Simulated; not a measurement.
# Dielectric response of BaF2 (110) films, part 3 of 4

Wanted: ε of fluorite BaF2 (110) by finite fields on slabs, and the band edges against the vacuum where run.

Plane-wave DFT, PBEsol, built-in PAW.

So far, gap on the k-mesh (eV): step 2 (relaxation, 12 atoms, units 4) 5.76; step 4 (applied field, field -0.1 V/Å) 5.41; step 6 (field 0.05 V/Å, other threshold, other force threshold) 5.72; step 7 (field -0.05 V/Å, other threshold, other force threshold) 5.72; step 9 (18 atoms, units 6) 5.75.

## (10) Single point, 18 atoms, units 6, field 0.1 V/Å

input.yaml

```yaml
crystal:
  lattice:
    - [4.38406204, 0.0, 0.0]
    - [0.0, 6.2, 0.0]
    - [0.0, 0.0, 28.9601551084]
  atoms:
    - { symbol: Ba, position: [0.5, 0.5, 0.3199319166] }
    - { symbol: F, position: [0.0, 0.7293332195, 0.3170011499] }
    - { symbol: F, position: [0.0, 0.2706667805, 0.3170011499] }
    - { symbol: Ba, position: [0.0, 0.0, 0.3858114829] }
    - { symbol: F, position: [0.5, 0.249480149, 0.3891669483] }
    - { symbol: F, position: [0.5, 0.750519851, 0.3891669483] }
    - { symbol: Ba, position: [0.5, 0.5, 0.4644130533] }
    - { symbol: F, position: [0.0, 0.7481481769, 0.4622951382] }
    - { symbol: F, position: [0.0, 0.2518518231, 0.4622951382] }
    - { symbol: Ba, position: [0.0, 0.0, 0.5355869464] }
    - { symbol: F, position: [0.5, 0.2481481614, 0.5377048641] }
    - { symbol: F, position: [0.5, 0.7518518386, 0.5377048641] }
    - { symbol: Ba, position: [0.5, 0.5, 0.6141885182] }
    - { symbol: F, position: [0.0, 0.749480151, 0.6108330499] }
    - { symbol: F, position: [0.0, 0.250519849, 0.6108330499] }
    - { symbol: Ba, position: [0.0, 0.0, 0.6800680843] }
    - { symbol: F, position: [0.5, 0.229333222, 0.6829988488] }
    - { symbol: F, position: [0.5, 0.770666778, 0.6829988488] }
kpoints:
  mp_grid: { grid: [6, 4, 1] }
hamiltonian:
  xc: pbesol
scf:
  occupations: { method: fixed }
  convergence: { dr2_threshold: 1.0e-10 }
efield:
  axis: 3
  dipole_correction: true
  ramp_position: 0.97
  ramp_width: 0.06
  amplitude: 0.1
output:
  write_potential: true
  write_density: true
  volumetric_format: npy
```

Launch:

```
dft run input.yaml --threads 4 --pin off --max-ram 8192MiB --backend cpu --events-out ev --progress --plain --runs-dir out
```

Numbers of over 12 decimals in the logs are rounded to 6 here.

Output:

```text
[...]
Crystal: 18 atoms, lattice volume = 787.171 Å³
Basis set: ecut = 420 eV, 15419 PW (Γ)
Bands: 90, of which v1, the nominal top of the filled ones, is band 72 counted from 1 (71 counted from 0)
Symmetry: 4 space group operations
k-points: 12 of 24
[...]
k-point 0: bands = [... 68 lower, -2.2332, -2.0737, -1.9350, -1.8070, 3.3558, 4.1149, 4.2057, 4.8326, ... 14 higher]
  k-point 1: bands = [... 68 lower, -2.2835, -2.1094, -1.9023, -1.8859, 3.5990, 4.3835, 4.4716, 4.9925, ... 14 higher]
  k-point 2: bands = [... 68 lower, -2.2599, -2.2131, -1.9308, -1.8733, 4.0749, 4.5235, 4.8397, 5.1573, ... 14 higher]
  k-point 11: bands = [... 68 lower, -2.1468, -2.1151, -2.1132, -2.0074, 5.1290, 5.1523, 5.3550, 5.4846, ... 14 higher]
[key lines of the parts left out:]
SCF converged after 13 iterations
Free energy (F): -44816.189713 eV
Fermi energy:    -1.805180 eV
Dipole field:    D = 0.026704 V/Å  (p = 0.116167 e·Å, saw-weighted, corrected)
```

Run time: 23 s. Hardware: 4 threads of Intel Xeon 6975P-C (Granite Rapids), shared host; peak memory 2 GiB.

The dipole is 0.116 e·Å, and the gap on the mesh 5.161 eV.

## (11) Single point, 18 atoms, units 6, field -0.1 V/Å

Changes to input.yaml since step 10:

```diff
@@ -36,3 +36,3 @@
   ramp_width: 0.06
-  amplitude: 0.1
+  amplitude: -0.1
 output:
```

Output:

```text
[...]
Crystal: 18 atoms, lattice volume = 787.171 Å³
Basis set: ecut = 420 eV, 15419 PW (Γ)
Bands: 90, of which v1, the nominal top of the filled ones, is band 72 counted from 1 (71 counted from 0)
Symmetry: 4 space group operations
k-points: 12 of 24
[...]
k-point 0: bands = [... 68 lower, -2.2332, -2.0737, -1.9350, -1.8070, 3.3558, 4.1149, 4.2063, 4.8328, ... 14 higher]
  k-point 1: bands = [... 68 lower, -2.2835, -2.1094, -1.9023, -1.8859, 3.5991, 4.3833, 4.4722, 4.9924, ... 14 higher]
  k-point 2: bands = [... 68 lower, -2.2599, -2.2131, -1.9307, -1.8733, 4.0760, 4.5219, 4.8389, 5.1588, ... 14 higher]
  k-point 11: bands = [... 68 lower, -2.1468, -2.1151, -2.1132, -2.0074, 5.1290, 5.1522, 5.3551, 5.4848, ... 14 higher]
[key lines of the parts left out:]
SCF converged after 13 iterations
Free energy (F): -44816.189713 eV
Fermi energy:    -1.805165 eV
Dipole field:    D = -0.026703 V/Å  (p = -0.116162 e·Å, saw-weighted, corrected)
```

It took 23 s on 4 threads; peak memory 2 GiB; 88 s of CPU time.

The dipole is -0.116 e·Å, and the gap on the mesh 5.161 eV.

## (12) Response with the atoms held, 18 atoms, units 6

This step: plane-wave DFT, PBEsol, built-in PAW; response to a field along the normal, atoms held.

Local field over the applied field, running mean. From the potentials at -0.1 and 0.1 V/Å; running mean over 2.192 Å, taken twice. The local field over applied field by z:

z (Å), local field over applied field and a bar from the least value:
```
      4.5      1.000 ##############################
      5.0      0.999 ##############################
      5.5      0.995 ##############################
      6.0      0.985 #############################
      6.5      0.958 ############################
      7.0      0.902 #########################
      7.5      0.814 #####################
      8.0      0.702 ###############
      8.5      0.586 ##########
      9.0      0.489 #####
      9.5      0.424 ##
     10.0      0.394 
     10.5      0.390 
     11.0      0.398 
     11.5      0.410 #
     12.0      0.419 #
     12.5      0.422 ##
     13.0      0.421 ##
     13.5      0.416 #
     14.0      0.413 #
     14.5      0.411 #
     15.0      0.413 #
     15.5      0.417 #
     16.0      0.421 ##
     16.5      0.423 ##
     17.0      0.419 #
     17.5      0.409 #
     18.0      0.398 
     18.5      0.390 
     19.0      0.395 
     19.5      0.428 ##
     20.0      0.496 #####
     20.5      0.595 ##########
     21.0      0.711 ################
     21.5      0.822 #####################
     22.0      0.908 #########################
     22.5      0.961 ############################
     23.0      0.986 #############################
     23.5      0.996 ##############################
     24.0      0.999 ##############################
     24.5      1.000 ##############################
```

The induced dipole is that of a conductor 7.73 Å thick.

## (13) Relaxing the slab, 27 atoms, units 9

This step: plane-wave DFT, PBEsol, built-in PAW.

System of this step: BaF2 (110), 9 units. The cell holds 27 atoms: 9 Ba and 18 F. Its edges and angles: a = 4.384 Å, b = 6.200 Å, c = 35.536 Å, α = 90.0°, β = 90.0°, γ = 90.0°. It derives from BaF2 (fluorite BaF2). Vacuum lies along c.

The next thickness, treated alike, so that differences show the interior and the faces cancel.

input.yaml

```yaml
crystal:
  lattice:
    - [4.38406204, 0.0, 0.0]
    - [0.0, 6.2, 0.0]
    - [0.0, 0.0, 35.5362481734]
  atoms:
    - { symbol: Ba, position: [0.5, 0.5, 0.2532625266] }
    - { symbol: F, position: [0.0, 0.75, 0.2532625266] }
    - { symbol: F, position: [0.0, 0.25, 0.2532625266] }
    - { symbol: Ba, position: [0.0, 0.0, 0.314946895] }
    - { symbol: F, position: [0.5, 0.25, 0.314946895] }
    - { symbol: F, position: [0.5, 0.75, 0.314946895] }
    - { symbol: Ba, position: [0.5, 0.5, 0.3766312633] }
    - { symbol: F, position: [0.0, 0.75, 0.3766312633] }
    - { symbol: F, position: [0.0, 0.25, 0.3766312633] }
    - { symbol: Ba, position: [0.0, 0.0, 0.4383156317] }
    - { symbol: F, position: [0.5, 0.25, 0.4383156317] }
    - { symbol: F, position: [0.5, 0.75, 0.4383156317] }
    - { symbol: Ba, position: [0.5, 0.5, 0.5] }
    - { symbol: F, position: [0.0, 0.75, 0.5] }
    - { symbol: F, position: [0.0, 0.25, 0.5] }
    - { symbol: Ba, position: [0.0, 0.0, 0.5616843683] }
    - { symbol: F, position: [0.5, 0.25, 0.5616843683] }
    - { symbol: F, position: [0.5, 0.75, 0.5616843683] }
    - { symbol: Ba, position: [0.5, 0.5, 0.6233687367] }
    - { symbol: F, position: [0.0, 0.75, 0.6233687367] }
    - { symbol: F, position: [0.0, 0.25, 0.6233687367] }
    - { symbol: Ba, position: [0.0, 0.0, 0.685053105] }
    - { symbol: F, position: [0.5, 0.25, 0.685053105] }
    - { symbol: F, position: [0.5, 0.75, 0.685053105] }
    - { symbol: Ba, position: [0.5, 0.5, 0.7467374734] }
    - { symbol: F, position: [0.0, 0.75, 0.7467374734] }
    - { symbol: F, position: [0.0, 0.25, 0.7467374734] }
kpoints:
  mp_grid: { grid: [6, 4, 1] }
hamiltonian:
  xc: pbesol
scf:
  occupations: { method: fixed }
  convergence: { dr2_threshold: 1.0e-09 }
efield:
  axis: 3
  dipole_correction: true
  ramp_position: 0.97
  ramp_width: 0.06
relax:
  f_tol: 0.003
  max_steps: 100
output:
  eigenvalues: true
  dos: { projected: true, e_range: [-7, 7] }
  write_potential: true
  write_density: true
  volumetric_format: npy
checkpoint:
  write: rel9.run
  compress: false
  write_wavefunctions: false
```

Output:

```text
[...]
Crystal: 27 atoms, lattice volume = 965.917 Å³
Basis set: ecut = 420 eV, 18889 PW (Γ), exchange–correlation on 60×90×480 points (8 copies of the dense FFT grid, shifted against one another)
Bands: 135, of which v1, the nominal top of the filled ones, is band 108 counted from 1 (107 counted from 0)
Symmetry: 4 space group operations
k-points: 12 of 24
[...]
- { symbol: Ba, position: [0.500000, 0.500000, 0.620190] }
[...]
- { symbol: Ba, position: [0, -2.5418526982099763e-19, 0.683612] }
    - { symbol: F, position: [0.500000, 0.249484, 0.681188] }
    - { symbol: F, position: [0.500000, 0.750516, 0.681188] }
    - { symbol: Ba, position: [0.500000, 0.500000, 0.737627] }
    - { symbol: F, position: [0, 0.729355, 0.739825] }
    - { symbol: F, position: [0, 0.270645, 0.739825] }
[key lines of the parts left out:]
SCF converged after 8 iterations
Free energy (F): -67225.024307 eV
Fermi energy:    -1.008456 eV
Dipole field:    D = 0.000000 V/Å  (p = 0.000000 e·Å, saw-weighted, corrected)
Work function:   Φ+ = 6.4404 eV   Φ− = 6.4402 eV
```

Run time: 4 min. Hardware: 4 threads; peak memory 3.1 GiB.

Step by step:

```tsv
step	energy less that of the first step (eV)	largest force component (eV/Å)
1	0.0000	0.8971
2	-0.2639	0.6014
3	-0.4084	0.0493
4	-0.4130	0.0276
5	-0.4133	0.0048
6	-0.4133	0.0003
```

The run keeps the 4 symmetry operations that it works with, so distortions that break them were not tested.

The atoms that moved most (Å):

```tsv
atom	dx	dy	dz	length
Ba25	0.000	0.000	-0.324	0.324
Ba1	0.000	0.000	0.324	0.324
F26	0.000	-0.128	-0.246	0.277
F27	0.000	0.128	-0.246	0.277
F3	0.000	0.128	0.246	0.277
F2	0.000	-0.128	0.246	0.277
F23	0.000	-0.003	-0.137	0.137
F24	0.000	0.003	-0.137	0.137
```

Running mean over 2.192 Å of the planar mean; the ramp of the sawtooth is left out. The electron's electrostatic potential energy less the highest filled level by z:

z (Å), electron's electrostatic potential energy less the highest filled level (eV) and a bar from the least value:
```
        4       6.44 ##############################
        5       6.44 ##############################
        6       6.44 ##############################
        7       6.36 ##############################
        8       4.49 ######################
        9       1.02 #######
       10      -0.38 
       11      -0.07 ##
       12       0.48 ####
       13       0.56 #####
       14       0.28 ###
       15       0.20 ###
       16       0.34 ####
       17       0.30 ###
       18       0.41 ####
       19       0.27 ###
       20       0.32 ####
       21       0.15 ###
       22       0.44 ####
       23       0.52 ####
       24       0.35 ####
       25      -0.49 
       26       0.21 ###
       27       2.21 ############
       28       5.93 ############################
       29       6.42 ##############################
       30       6.44 ##############################
       31       6.44 ##############################
       32       6.44 ##############################
```

The relaxation took 6 steps and lowered the energy by 0.41 eV; the largest force on the free atoms ends at 2.9e-4 eV/Å.

The gap is 5.75 eV, with the valence edge 6.44 eV and the conduction edge 0.69 eV under the upper vacuum level.

## (14) Atoms held, 27 atoms, units 9, field 0.1 V/Å

input.yaml

```yaml
crystal:
  lattice:
    - [4.38406204, 0.0, 0.0]
    - [0.0, 6.2, 0.0]
    - [0.0, 0.0, 35.5362481734]
  atoms:
    - { symbol: Ba, position: [0.5, 0.5, 0.262372928] }
    - { symbol: F, position: [0.0, 0.7293548034, 0.260175168] }
    - { symbol: F, position: [0.0, 0.2706451966, 0.260175168] }
    - { symbol: Ba, position: [0.0, 0.0, 0.3163877002] }
    - { symbol: F, position: [0.5, 0.2494837818, 0.3188117056] }
    - { symbol: F, position: [0.5, 0.7505162182, 0.3188117056] }
    - { symbol: Ba, position: [0.5, 0.5, 0.379809845] }
    - { symbol: F, position: [0.0, 0.7483173854, 0.3787139898] }
    - { symbol: F, position: [0.0, 0.2516826146, 0.3787139898] }
    - { symbol: Ba, position: [0.0, 0.0, 0.4391937445] }
    - { symbol: F, position: [0.5, 0.2479287434, 0.4396283753] }
    - { symbol: F, position: [0.5, 0.7520712566, 0.4396283753] }
    - { symbol: Ba, position: [0.5, 0.5, 0.5] }
    - { symbol: F, position: [0.0, 0.7481990181, 0.5] }
    - { symbol: F, position: [0.0, 0.2518009819, 0.5] }
    - { symbol: Ba, position: [0.0, 0.0, 0.5608062556] }
    - { symbol: F, position: [0.5, 0.2479287433, 0.5603716247] }
    - { symbol: F, position: [0.5, 0.7520712567, 0.5603716247] }
    - { symbol: Ba, position: [0.5, 0.5, 0.6201901551] }
    - { symbol: F, position: [0.0, 0.7483173853, 0.6212860102] }
    - { symbol: F, position: [0.0, 0.2516826147, 0.6212860102] }
    - { symbol: Ba, position: [0.0, 0.0, 0.6836122999] }
    - { symbol: F, position: [0.5, 0.2494837816, 0.6811882944] }
    - { symbol: F, position: [0.5, 0.7505162184, 0.6811882944] }
    - { symbol: Ba, position: [0.5, 0.5, 0.7376270719] }
    - { symbol: F, position: [0.0, 0.7293548032, 0.7398248319] }
    - { symbol: F, position: [0.0, 0.2706451968, 0.7398248319] }
kpoints:
  mp_grid: { grid: [6, 4, 1] }
hamiltonian:
  xc: pbesol
scf:
  occupations: { method: fixed }
  convergence: { dr2_threshold: 1.0e-10 }
efield:
  axis: 3
  dipole_correction: true
  ramp_position: 0.97
  ramp_width: 0.06
  amplitude: 0.1
output:
  write_potential: true
  write_density: true
  volumetric_format: npy
```

Output:

```text
[...]
Crystal: 27 atoms, lattice volume = 965.917 Å³
Basis set: ecut = 420 eV, 18889 PW (Γ)
Bands: 135, of which v1, the nominal top of the filled ones, is band 108 counted from 1 (107 counted from 0)
Symmetry: 4 space group operations
k-points: 12 of 24
[...]
k-point 0: bands = [... 104 lower, -1.1544, -0.9324, -0.7908, -0.6624, 4.2115, 5.0739, 5.2349, 5.6074, ... 23 higher]
  k-point 1: bands = [... 104 lower, -1.1424, -0.9668, -0.7579, -0.7418, 4.4540, 5.3382, 5.5109, 5.8599, ... 23 higher]
  k-point 2: bands = [... 104 lower, -1.1160, -1.0686, -0.7864, -0.7287, 4.9288, 5.3801, 5.9576, 6.0316, ... 23 higher]
  k-point 11: bands = [... 104 lower, -1.0033, -0.9714, -0.9712, -0.8639, 5.9796, 6.0369, 6.2118, 6.2844, ... 23 higher]
[key lines of the parts left out:]
SCF converged after 13 iterations
Free energy (F): -67225.033916 eV
Fermi energy:    -0.660670 eV
Dipole field:    D = 0.032377 V/Å  (p = 0.172830 e·Å, saw-weighted, corrected)
```

Run time: 46 s. Hardware: 4 threads; peak memory 3.4 GiB; 2.9 min of CPU time.

The dipole is 0.173 e·Å, and the gap on the mesh 4.872 eV.

## (15) Atoms held, 27 atoms, units 9, field -0.1 V/Å

Changes to input.yaml since step 14:

```diff
@@ -45,3 +45,3 @@
   ramp_width: 0.06
-  amplitude: 0.1
+  amplitude: -0.1
 output:
```

Output:

```text
[...]
Crystal: 27 atoms, lattice volume = 965.917 Å³
Basis set: ecut = 420 eV, 18889 PW (Γ)
Bands: 135, of which v1, the nominal top of the filled ones, is band 108 counted from 1 (107 counted from 0)
Symmetry: 4 space group operations
k-points: 12 of 24
[...]
k-point 0: bands = [... 104 lower, -1.1544, -0.9324, -0.7908, -0.6624, 4.2115, 5.0739, 5.2349, 5.6074, ... 23 higher]
  k-point 1: bands = [... 104 lower, -1.1424, -0.9668, -0.7579, -0.7418, 4.4540, 5.3382, 5.5109, 5.8599, ... 23 higher]
  k-point 2: bands = [... 104 lower, -1.1160, -1.0686, -0.7864, -0.7287, 4.9288, 5.3801, 5.9576, 6.0316, ... 23 higher]
  k-point 11: bands = [... 104 lower, -1.0033, -0.9714, -0.9712, -0.8639, 5.9796, 6.0369, 6.2118, 6.2844, ... 23 higher]
[key lines of the parts left out:]
SCF converged after 13 iterations
Free energy (F): -67225.033916 eV
Fermi energy:    -0.660670 eV
Dipole field:    D = -0.032377 V/Å  (p = -0.172830 e·Å, saw-weighted, corrected)
```

Elapsed: 44 s, on 4 threads; peak memory 3.3 GiB; 2.8 min of CPU time.

The dipole is -0.173 e·Å, and the gap on the mesh 4.872 eV.

## (16) Response with the atoms held, 27 atoms, units 9

This step: plane-wave DFT, PBEsol, built-in PAW; response to a field along the normal, atoms held.

Local field over the applied field, running mean. From the potentials at -0.1 and 0.1 V/Å; running mean over 2.192 Å, taken twice. Local field over applied field against z:

```tsv
z (Å)	local field over applied field
5	0.999
6	0.987
7	0.910
8	0.716
9	0.500
10	0.397
11	0.397
12	0.417
13	0.421
14	0.415
15	0.414
16	0.416
17	0.416
18	0.416
19	0.416
20	0.415
21	0.414
22	0.417
23	0.422
24	0.409
25	0.390
26	0.427
27	0.592
28	0.819
29	0.960
30	0.995
31	1.000
```

The induced dipole is that of a conductor 11.51 Å thick.

## (17) Relaxing in the field, 27 atoms, units 9, field 0.05 V/Å

This step: plane-wave DFT, PBEsol, built-in PAW.

The same pair of relaxations in the field for this thickness.

Changes to input.yaml since step 15:

```diff
@@ -45,3 +45,6 @@
   ramp_width: 0.06
-  amplitude: -0.1
+  amplitude: 0.05
+relax:
+  f_tol: 0.0006
+  max_steps: 70
 output:
```

Output:

```text
[...]
Crystal: 27 atoms, lattice volume = 965.917 Å³
Basis set: ecut = 420 eV, 18889 PW (Γ), exchange–correlation on 60×90×480 points (8 copies of the dense FFT grid, shifted against one another)
Bands: 135, of which v1, the nominal top of the filled ones, is band 108 counted from 1 (107 counted from 0)
Symmetry: 4 space group operations
k-points: 12 of 24
[...]
- { symbol: Ba, position: [0, 0, 0.560887] }
[...]
- { symbol: Ba, position: [0.500000, 0.500000, 0.620289] }
[...]
- { symbol: Ba, position: [0, 0, 0.683680] }
    - { symbol: F, position: [0.500000, 0.249590, 0.681188] }
    - { symbol: F, position: [0.500000, 0.750410, 0.681188] }
    - { symbol: Ba, position: [0.500000, 0.500000, 0.737750] }
    - { symbol: F, position: [0, 0.729253, 0.739724] }
    - { symbol: F, position: [0, 0.270747, 0.739724] }
[key lines of the parts left out:]
SCF converged after 10 iterations
Free energy (F): -67225.027617 eV
Fermi energy:    -0.966087 eV
Dipole field:    D = 0.024811 V/Å  (p = 0.132444 e·Å, saw-weighted, corrected)
```

Run time: 92 s. Hardware: 4 threads; peak memory 3 GiB; 5.9 min of CPU time.

Hardly anything moved in the relaxation; the energy changed by under 0.2 meV an atom.

The relaxation took 3 steps and lowered the energy by 0.0012 eV; the largest force on the free atoms ends at 5.6e-4 eV/Å.

The dipole is 0.132 e·Å, and the gap on the mesh 5.597 eV.

## (18) Relaxing in the field, 27 atoms, units 9, field -0.05 V/Å

The opposite sign, again from the field-free geometry; the difference of the two cancels what relaxes without a field.

Changes to input.yaml since step 17:

```diff
@@ -45,3 +45,3 @@
   ramp_width: 0.06
-  amplitude: 0.05
+  amplitude: -0.05
 relax:
```

Output:

```text
[...]
Crystal: 27 atoms, lattice volume = 965.917 Å³
Basis set: ecut = 420 eV, 18889 PW (Γ), exchange–correlation on 60×90×480 points (8 copies of the dense FFT grid, shifted against one another)
Bands: 135, of which v1, the nominal top of the filled ones, is band 108 counted from 1 (107 counted from 0)
Symmetry: 4 space group operations
k-points: 12 of 24
[...]
- { symbol: Ba, position: [0, 0, 0.560726] }
[...]
- { symbol: Ba, position: [0.500000, 0.500000, 0.620095] }
[...]
- { symbol: Ba, position: [0, 0, 0.683545] }
    - { symbol: F, position: [0.500000, 0.249390, 0.681191] }
    - { symbol: F, position: [0.500000, 0.750610, 0.681191] }
    - { symbol: Ba, position: [0.500000, 0.500000, 0.737505] }
    - { symbol: F, position: [0, 0.729445, 0.739922] }
    - { symbol: F, position: [0, 0.270555, 0.739922] }
[key lines of the parts left out:]
SCF converged after 10 iterations
Free energy (F): -67225.027617 eV
Fermi energy:    -0.966087 eV
Dipole field:    D = -0.024812 V/Å  (p = -0.132444 e·Å, saw-weighted, corrected)
```

Wall time 88 s (4 threads); peak memory 3 GiB; 5.6 min of CPU time.

Hardly anything moved in the relaxation; the energy changed by under 0.2 meV an atom.

The relaxation took 3 steps and lowered the energy by 0.0012 eV; the largest force on the free atoms ends at 5.6e-4 eV/Å.

The dipole is -0.132 e·Å, and the gap on the mesh 5.597 eV.

(Part 3 of 4 ends here.)

[Logs are printed without paths, hosts, clocks, repeated set-up lines and the standing remarks that a program may print on its own settings, such as how far it seeks lower states.]

[Hosts, paths, dates, database ids (printed as entryN), source tags and the programs' standing remarks are cut or masked in the printed files.]

[Maps of the electrostatic potential energy from the program leave out the sawtooth potential of an applied field or a dipole correction, so their vacuum need not be flat; planar profiles and work functions include it.]
